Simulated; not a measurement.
Records of electronic-structure calculations.

```xyz
6
Lattice="3.521 0.000 0.000 -1.761 3.049 0.000 0.000 0.000 27.209" Properties=species:S:1:pos:R:3 subject="Stack of Al2S2 under honeycomb GeS, upper layer turned by 180° in a perpendicular field" method="plane-wave DFT, PBE-D3(BJ), built-in PAW (and 9 further levels or steps)" program="unnamed code" settings_of_one_run="cutoff 420 eV, 18×18×1 k-mesh, smearing width 0.05 eV, 2 layers, stack of Al2S2 under honeycomb GeS, upper layer turned by 180°" cost="17 runs, 5.1 min in all on 4 threads of Arm Neoverse V1, shared host (the runs of this entry)" notes="The program’s warnings: xc potential rough in thin density. Across the functionals the thickness runs from 9.90 to 10.18 Å; those runs use a coarser k-mesh, so they are to be compared with each other. Semilocal functionals give gaps that are too small, and excitons are not included. Spin-orbit coupling is left out." gap_without_field="1.91 eV" ionisation_energy_upper_face="5.36 eV" electron_affinity_upper_face="3.45 eV" step_between_the_vacuum_levels="-0.706 eV" equivalent_conductor_thickness_atoms_held="10.1 Å" equivalent_conductor_thickness_lda="10.2 Å" equivalent_conductor_thickness_pbe="10.1 Å" equivalent_conductor_thickness_r2scan="9.93 Å" equivalent_conductor_thickness_hse06="9.90 Å"
S     0.000    2.033    9.000
Al    0.000    0.000   10.088
Al    0.000    0.000   12.666
S     0.000    2.033   13.752
S     1.761    1.016   16.866
Ge    0.000    0.000   18.209
```

[Logs are printed without paths, hosts, clocks, repeated set-up lines and the standing remarks that a program may print on its own settings, such as how far it seeks lower states.]

[Hosts, paths, dates, database ids (printed as entryN), source tags and the programs' standing remarks are cut or masked in the printed files.]

[Maps of the electrostatic potential energy from the program leave out the sawtooth potential of an applied field or a dipole correction, so their vacuum need not be flat; planar profiles and work functions include it.]
